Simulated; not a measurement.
## (Ga1-xAlx)2O3 corundum: energy of mixing

What does it cost to mix the two end members?

Calculated with an electronic-structure code, PBEsol, PAW files of the set soft_1, cutoff 600 eV, Fermi–Dirac smearing 0.02 eV, k-mesh 6×6×6, no spin polarisation, no spin-orbit coupling in one row; meshes follow the cell at fixed spacing.

Each composition is one ordered cell of the corundum structure with 4 sites to fill (x is the share of Al on the Ga sites), chosen so that its near-neighbour pairs are as close to random as the cell allows, with cell and atoms relaxed. The cell at x = 0.25: a = 5.2828 Å, b = 5.2828 Å, c = 5.2828 Å, α = 55.80°, β = 55.80°, γ = 55.80°.

| x | formula | space group | mixing energy for each mixed site (meV) |
| --- | --- | --- | --- |
| 0 | Ga2O3 | R-3c | 0.0 |
| 0.25 | AlGa3O6 | R3 | 11.9 |
| 0.5 | AlGaO3 | R32 | 27.1 |
| 1 | Al2O3 | R-3c | 0.0 |

**Question.** Fit the trend and give the value at x = 0.75, a row left out above.

The law is y = (1 − x) y0 + x y1 − b x(1 − x). With w = x(1 − x) and δ the distance of each inner row from the straight line, b = −Σδw/Σw².

```
   x       w     δ
0.25  0.1875  11.9
 0.5  0.2500  27.1
```

Σδw = 9.006 and Σw² = 0.09766, so b = −92 meV. At x = 0.75 the law gives 17.3 meV. The run itself gives 11.8 meV, so the estimate misses by 5.5 meV; the fitted rows themselves lie up to 5.4 meV off the law.

The interaction parameter of a regular solution is Ω = −b = 92 meV for each mixed site. It is positive, and Ω/2k_B = 535 K is the top of the miscibility gap in that model, a rough figure that leaves out vibrations, ordering and substrate strain. One end member is not in its stable structure here, so this is mixing within one structure type.

One small ordered cell stands for each composition, so a random alloy may differ.

Measured cost of this study's runs, whether or not they are used above (cell relaxation and bands, PBEsol, 10 atoms, cutoff 600 eV), on shared hosts:

| formula | k-mesh | hardware | wall time |
| --- | --- | --- | --- |
| Ga2O3 | 6×6×6 | 4 threads of AMD EPYC 9B14 (Zen 4) | 18 s |
| AlGa3O6 | 6×6×6 | 4 threads of Arm Neoverse V1 | 63 s |
| AlGaO3 | 6×6×6 | 4 threads of Arm Neoverse V1 | 44 s |
| Al3GaO6 | 7×7×7 | 4 threads of Arm Neoverse V2 | 65 s |
| Al2O3 | 7×7×7 | 4 threads of Arm Neoverse N1 | 34 s |

[Logs are printed without paths, hosts, clocks, repeated set-up lines and the standing remarks that a program may print on its own settings, such as how far it seeks lower states.]
